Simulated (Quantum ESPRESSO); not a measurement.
# Simulated XPS, UPS and emission spectra of MnO2, part 9 of 28

What would valence photoemission of MnO2 look like, and what sets its shape?

Quantum ESPRESSO 7.5; DFT, PBE, plane waves, ultrasoft GBRV pseudopotentials, scalar-relativistic (the session's first sound run).

So far, absolute magnetization (μB): step 2 (the base run: self-consistent run) 6.19; step 6 (PBE+U ultrasoft GBRV) 6.87.

## 10. Antiparallel moments: self-consistent run

Level of this step: DFT, PBE+U, plane waves, ultrasoft GBRV pseudopotentials, scalar-relativistic (Quantum ESPRESSO).

The spectrum can hang on the magnetic order, so an antiparallel start is tried.

scf.in

```
&control
  calculation = 'scf'
  prefix = 'pes'
  outdir = './tmp'
  pseudo_dir = './pp'
  tprnfor = .true.
  tstress = .true.
/
&system
  ibrav = 0
  nat = 6
  ntyp = 3
  ecutwfc = 40.0
  ecutrho = 200.0
  occupations = 'smearing'
  nbnd = 45
  smearing = 'fd'
  degauss = 0.00147
  nspin = 2
  starting_magnetization(1) = 0.267
  starting_magnetization(2) = -0.267
/
&electrons
  conv_thr = 3.6e-08
  mixing_beta = 0.3
  electron_maxstep = 120
/
ATOMIC_SPECIES
Mn 54.9380 mn_pbe_v1.5.uspp.F.UPF
Mn1 54.9380 mn_pbe_v1.5.uspp.F.UPF
O 15.9990 o_pbe_v1.2.uspp.F.UPF
CELL_PARAMETERS angstrom
 4.398300000 0.000000000 0.000000000
 0.000000000 4.398300000 0.000000000
 0.000000000 0.000000000 2.873000000
ATOMIC_POSITIONS crystal
Mn 0.500000000 0.500000000 0.500000000
Mn1 0.000000000 0.000000000 0.000000000
O 0.805150000 0.194850000 0.500000000
O 0.694850000 0.694850000 0.000000000
O 0.194850000 0.805150000 0.500000000
O 0.305150000 0.305150000 0.000000000
K_POINTS automatic
6 6 8 0 0 0
HUBBARD (ortho-atomic)
U Mn-3d 3.9
U Mn1-3d 3.9
```

Command:

```sh
$ OMP_NUM_THREADS=1 mpirun -n 4 pw.x -nk 4 -in scf.in > scf.out
```

The program printed:

```text
[banner, memory and clock lines left out]
Program PWSCF v.7.5 starts

          URL

     Message from routine setup:
     using ibrav=0 with symmetry is DISCOURAGED, use correct ibrav instead

     G-vector sticks info

     bravais-lattice index     =            0
     lattice parameter (alat)  =       8.3116  a.u.
     unit-cell volume          =     375.0610 (a.u.)^3
     number of atoms/cell      =            6
     number of atomic types    =            3
     number of electrons       =        54.00
     number of Kohn-Sham states=           45
     kinetic-energy cutoff     =      40.0000  Ry
     charge density cutoff     =     200.0000  Ry
     scf convergence threshold =      3.6E-08
     mixing beta               =       0.3000
     number of iterations used =            8  plain     mixing
     Exchange-correlation= SLA  PW   PBE  PBE
                           (   1   4   3   4   0   0   0)
     Hubbard projectors: ortho-atomic
     Hubbard parameters of DFT+U (Dudarev formulation) in eV:
     U(Mn-3d) =  3.9000
     U(Mn1-3d) =  3.9000

     Internal variables: lda_plus_u =T, lda_plus_u_kind = 0

     Internal variables: orbital_resolved =F, hub_pot_fix =F, apply_U = F

     celldm(1)=   8.311582  celldm(2)=   0.000000  celldm(3)=   0.000000
     celldm(4)=   0.000000  celldm(5)=   0.000000  celldm(6)=   0.000000

     crystal axes: (cart. coord. in units of alat)
               a(1) = (   1.000000   0.000000   0.000000 )
               a(2) = (   0.000000   1.000000   0.000000 )
               a(3) = (   0.000000   0.000000   0.653207 )

     reciprocal axes: (cart. coord. in units 2 pi/alat)
               b(1) = (  1.000000  0.000000  0.000000 )
               b(2) = (  0.000000  1.000000  0.000000 )
               b(3) = (  0.000000  0.000000  1.530908 )

     PseudoPot. # 1 for Mn read from file:
     ./pp/mn_pbe_v1.5.uspp.F.UPF
     Pseudo is Ultrasoft + core correction, Zval = 15.0
     Generated by new atomic code, or converted to UPF format
     Using radial grid of  859 points,  6 beta functions with:
                l(1) =   0
                l(2) =   0
                l(3) =   1
                l(4) =   1
                l(5) =   2
                l(6) =   2
     Q(r) pseudized with  8 coefficients,  rinner =    0.950   0.950   0.950
                                                       0.950   0.950

     PseudoPot. # 2 for Mn read from file:
     ./pp/mn_pbe_v1.5.uspp.F.UPF
     Pseudo is Ultrasoft + core correction, Zval = 15.0
     Generated by new atomic code, or converted to UPF format
     Using radial grid of  859 points,  6 beta functions with:
                l(1) =   0
                l(2) =   0
                l(3) =   1
                l(4) =   1
                l(5) =   2
                l(6) =   2
     Q(r) pseudized with  8 coefficients,  rinner =    0.950   0.950   0.950
                                                       0.950   0.950

     PseudoPot. # 3 for O  read from file:
     ./pp/o_pbe_v1.2.uspp.F.UPF
     Pseudo is Ultrasoft + core correction, Zval =  6.0
     Generated by new atomic code, or converted to UPF format
     Using radial grid of  737 points,  5 beta functions with:
                l(1) =   0
                l(2) =   0
                l(3) =   1
                l(4) =   1
                l(5) =   2
     Q(r) pseudized with  8 coefficients,  rinner =    0.900   0.900   0.900
                                                       0.900   0.900

     atomic species   valence    mass     pseudopotential
     Mn               15.00    54.93800     Mn( 1.00)
     Mn1              15.00    54.93800     Mn( 1.00)
     O                 6.00    15.99900     O ( 1.00)

     Starting magnetic structure
     atomic species   magnetization
     Mn              0.267
     Mn1            -0.267
     O               0.000

      8 Sym. Ops., with inversion, found

   Cartesian axes

     site n.     atom                  positions (alat units)
         1        Mn     tau(   1) = (   0.5000000   0.5000000   0.3266035  )
         2        Mn1    tau(   2) = (   0.0000000   0.0000000   0.0000000  )
         3        O      tau(   3) = (   0.8051500   0.1948500   0.3266035  )
         4        O      tau(   4) = (   0.6948500   0.6948500   0.0000000  )
         5        O      tau(   5) = (   0.1948500   0.8051500   0.3266035  )
         6        O      tau(   6) = (   0.3051500   0.3051500   0.0000000  )

     number of k points=    65  Fermi-Dirac smearing, width (Ry)=  0.0015
                       cart. coord. in units 2pi/alat
        k(    1) = (   0.0000000   0.0000000   0.0000000), wk =   0.0034722
        k(    2) = (   0.0000000   0.0000000   0.1913636), wk =   0.0069444
        k(    3) = (   0.0000000   0.0000000   0.3827271), wk =   0.0069444
        k(    4) = (   0.0000000   0.0000000   0.5740907), wk =   0.0069444
        k(    5) = (   0.0000000   0.0000000  -0.7654542), wk =   0.0034722
        k(    6) = (   0.0000000   0.1666667   0.0000000), wk =   0.0138889
        k(    7) = (   0.0000000   0.1666667   0.1913636), wk =   0.0277778
        k(    8) = (   0.0000000   0.1666667   0.3827271), wk =   0.0277778
        k(    9) = (   0.0000000   0.1666667   0.5740907), wk =   0.0277778
        k(   10) = (   0.0000000   0.1666667  -0.7654542), wk =   0.0138889
        k(   11) = (   0.0000000   0.3333333   0.0000000), wk =   0.0138889
        k(   12) = (   0.0000000   0.3333333   0.1913636), wk =   0.0277778
        k(   13) = (   0.0000000   0.3333333   0.3827271), wk =   0.0277778
        k(   14) = (   0.0000000   0.3333333   0.5740907), wk =   0.0277778
        k(   15) = (   0.0000000   0.3333333  -0.7654542), wk =   0.0138889
        k(   16) = (   0.0000000  -0.5000000   0.0000000), wk =   0.0069444
[...]
k(   58) = (  -0.1666667   0.3333333  -0.3827271), wk =   0.0277778
        k(   59) = (  -0.1666667   0.3333333  -0.5740907), wk =   0.0277778
        k(   60) = (  -0.1666667   0.3333333   0.7654542), wk =   0.0138889
        k(   61) = (  -0.3333333   0.3333333   0.0000000), wk =   0.0069444
        k(   62) = (  -0.3333333   0.3333333  -0.1913636), wk =   0.0138889
        k(   63) = (  -0.3333333   0.3333333  -0.3827271), wk =   0.0138889
        k(   64) = (  -0.3333333   0.3333333  -0.5740907), wk =   0.0138889
        k(   65) = (  -0.3333333   0.3333333   0.7654542), wk =   0.0069444

     Dense  grid:    17973 G-vectors     FFT dimensions: (  40,  40,  25)

     Smooth grid:    12801 G-vectors     FFT dimensions: (  36,  36,  24)

[...]
iteration #  5     ecut=    40.00 Ry     beta= 0.30
     Davidson diagonalization with overlap
     ethr =  2.49E-04,  avg # of iterations =  1.5

     negative rho (up, down):  3.531E-04 0.000E+00

     total energy              =    -551.37544853 Ry
     estimated scf accuracy    <       0.10787989 Ry

     total magnetization       =    -0.00 Bohr mag/cell
     absolute magnetization    =     6.53 Bohr mag/cell

     iteration #  6     ecut=    40.00 Ry     beta= 0.30
     Davidson diagonalization with overlap
     ethr =  2.00E-04,  avg # of iterations =  1.2

     negative rho (up, down):  3.289E-04 0.000E+00

     total energy              =    -551.37560060 Ry
     estimated scf accuracy    <       0.01956687 Ry

     total magnetization       =     0.00 Bohr mag/cell
     absolute magnetization    =     6.51 Bohr mag/cell

     iteration #  7     ecut=    40.00 Ry     beta= 0.30
     Davidson diagonalization with overlap
     ethr =  3.62E-05,  avg # of iterations =  1.2

     negative rho (up, down):  2.910E-04 0.000E+00

     total energy              =    -551.37721456 Ry
     estimated scf accuracy    <       0.00056027 Ry

     total magnetization       =    -0.00 Bohr mag/cell
     absolute magnetization    =     6.49 Bohr mag/cell

     iteration #  8     ecut=    40.00 Ry     beta= 0.30
     Davidson diagonalization with overlap
     ethr =  1.04E-06,  avg # of iterations =  3.9

     negative rho (up, down):  2.827E-04 0.000E+00

     total energy              =    -551.37734506 Ry
     estimated scf accuracy    <       0.00008929 Ry

     total magnetization       =     0.00 Bohr mag/cell
     absolute magnetization    =     6.47 Bohr mag/cell

     iteration #  9     ecut=    40.00 Ry     beta= 0.30
     Davidson diagonalization with overlap
     ethr =  1.65E-07,  avg # of iterations =  1.0

     negative rho (up, down):  2.676E-04 0.000E+00

     total energy              =    -551.37737435 Ry
     estimated scf accuracy    <       0.00009161 Ry

     total magnetization       =    -0.00 Bohr mag/cell
     absolute magnetization    =     6.46 Bohr mag/cell

     iteration # 10     ecut=    40.00 Ry     beta= 0.30
     Davidson diagonalization with overlap
     ethr =  1.65E-07,  avg # of iterations =  1.0

     negative rho (up, down):  2.513E-04 0.000E+00

     total energy              =    -551.37738763 Ry
     estimated scf accuracy    <       0.00004806 Ry

     total magnetization       =     0.00 Bohr mag/cell
     absolute magnetization    =     6.45 Bohr mag/cell

     iteration # 11     ecut=    40.00 Ry     beta= 0.30
     Davidson diagonalization with overlap
     ethr =  8.90E-08,  avg # of iterations =  1.0

     negative rho (up, down):  2.493E-04 0.000E+00

     total energy              =    -551.37739772 Ry
     estimated scf accuracy    <       0.00000597 Ry

     total magnetization       =    -0.00 Bohr mag/cell
     absolute magnetization    =     6.43 Bohr mag/cell

     iteration # 12     ecut=    40.00 Ry     beta= 0.30
     Davidson diagonalization with overlap
     ethr =  1.10E-08,  avg # of iterations =  1.0

     negative rho (up, down):  2.508E-04 0.000E+00

     total energy              =    -551.37739724 Ry
     estimated scf accuracy    <       0.00000703 Ry

     total magnetization       =    -0.00 Bohr mag/cell
     absolute magnetization    =     6.43 Bohr mag/cell

     iteration # 13     ecut=    40.00 Ry     beta= 0.30
     Davidson diagonalization with overlap
     ethr =  1.10E-08,  avg # of iterations =  1.0

     negative rho (up, down):  2.508E-04 0.000E+00

     total energy              =    -551.37739837 Ry
     estimated scf accuracy    <       0.00000006 Ry

     total magnetization       =    -0.00 Bohr mag/cell
     absolute magnetization    =     6.43 Bohr mag/cell

     iteration # 14     ecut=    40.00 Ry     beta= 0.30
     Davidson diagonalization with overlap
     ethr =  1.19E-10,  avg # of iterations =  2.0

     negative rho (up, down):  2.504E-04 0.000E+00

     Magnetic moment per site  (integrated on atomic sphere of radius R)
     atom   1 (R=0.176)  charge= 11.6173  magn=  2.5964
     atom   2 (R=0.176)  charge= 11.6163  magn= -2.5960
     atom   3 (R=0.176)  charge=  5.2386  magn= -0.0088
     atom   4 (R=0.176)  charge=  5.2366  magn=  0.0088
     atom   5 (R=0.176)  charge=  5.2386  magn= -0.0088
     atom   6 (R=0.176)  charge=  5.2366  magn=  0.0088

     End of self-consistent calculation

     =================== HUBBARD OCCUPATIONS ===================
     ------------------------ ATOM    1 ------------------------
     Tr[ns(  1)] (up, down, total) =   3.99362  1.01832  5.01193
     Atomic magnetic moment for atom   1 =   2.97530
     SPIN  1
     eigenvalues:
[...]
eigenvectors (columns):
[...]
occupation matrix ns (before diag.):
[...]
SPIN  2
     eigenvalues:
[...]
eigenvectors (columns):
[...]
occupation matrix ns (before diag.):
[...]
------------------------ ATOM    2 ------------------------
     Tr[ns(  2)] (up, down, total) =   1.01834  3.99359  5.01193
     Atomic magnetic moment for atom   2 =  -2.97524
     SPIN  1
     eigenvalues:
[...]
eigenvectors (columns):
[...]
occupation matrix ns (before diag.):
[...]
SPIN  2
     eigenvalues:
[...]
eigenvectors (columns):
[...]
-0.000 -0.707 -0.000  0.707 -0.000
       0.000  0.000  0.000 -0.000 -1.000
       0.842 -0.000  0.540  0.000  0.000
     occupation matrix ns (before diag.):
       0.849 -0.000 -0.000 -0.000  0.222
      -0.000  0.753  0.240  0.000  0.000
      -0.000  0.240  0.753  0.000  0.000
      -0.000  0.000  0.000  0.993 -0.000
       0.222  0.000  0.000 -0.000  0.645

     Number of occupied Hubbard levels =   10.0239

     Number of k-points >= 100: set verbosity='high' to print the bands.

     the Fermi energy is    10.6688 ev

!    total energy              =    -551.37739879 Ry
     estimated scf accuracy    <       0.00000001 Ry
     smearing contrib. (-TS)   =      -0.00000011 Ry
     internal energy E=F+TS    =    -551.37739867 Ry

     The total energy is F=E-TS. E is the sum of the following terms:
     one-electron contribution =    -262.16455853 Ry
     hartree contribution      =     158.54337059 Ry
     xc contribution           =     -82.25136236 Ry
     ewald contribution        =    -365.87303251 Ry
     Hubbard energy            =       0.36818413 Ry

     total magnetization       =    -0.00 Bohr mag/cell
     absolute magnetization    =     6.43 Bohr mag/cell

     convergence has been achieved in  14 iterations

     negative rho (up, down):  2.504E-04 0.000E+00

     Forces acting on atoms (cartesian axes, Ry/au):

     atom    1 type  1   force =     0.00000000    0.00000000    0.00000000
     atom    2 type  2   force =     0.00000000    0.00000000    0.00000000
     atom    3 type  3   force =    -0.00297141    0.00297141    0.00000000
     atom    4 type  3   force =     0.00296996    0.00296996   -0.00000000
     atom    5 type  3   force =     0.00297141   -0.00297141    0.00000000
     atom    6 type  3   force =    -0.00296996   -0.00296996   -0.00000000

     Total force =     0.008402     Total SCF correction =     0.000143

     Computing stress (Cartesian axis) and pressure

     negative rho (up, down):  2.504E-04 0.000E+00
          total   stress  (Ry/bohr**3)                   (kbar)     P=      100.32
   0.00056543   0.00000005   0.00000000           83.18        0.01        0.00
   0.00000005   0.00056543   0.00000000            0.01       83.18        0.00
   0.00000000   0.00000000   0.00091494            0.00        0.00      134.59

     XML data file, charge density, pseudopotentials, collected wavefunctions

                                        0.00s GPU  (    1339 calls)

     Hubbard U routines
```

Run time: 57 s. Hardware: 4 MPI ranks of Arm Neoverse V2, shared host; 3.8 min of CPU time.

This step gave:

| Item | Value |
| --- | --- |
| free energy | -7501.8717 eV |
| Fermi energy | 10.67 eV |
| pressure | 10.03 GPa |
| absolute magnetization | 6.43 μB |
| site moments | 2.596, -2.596, -0.0088, 0.0088, -0.0088, 0.0088 μB |
| gap on the k-mesh | 0.2936 eV |

For the absolute magnetization, step 2 gave 6.19 μB; this run, with PBE+U ultrasoft GBRV and other starting moments, gives 6.43 μB (+4 %).

(Part 9 of 28 ends here.)

[Logs are printed without paths, hosts, clocks, repeated set-up lines and the standing remarks that a program may print on its own settings, such as how far it seeks lower states.]

[Hosts, paths, dates, database ids (printed as entryN), source tags and the programs' standing remarks are cut or masked in the printed files.]

[Maps of the electrostatic potential energy from the unnamed code leave out the sawtooth potential of an applied field or a dipole correction, so their vacuum need not be flat; work functions include it.]

[Peak lists hold at most the 14 tallest peaks of each spectrum; further lines can be left out.]
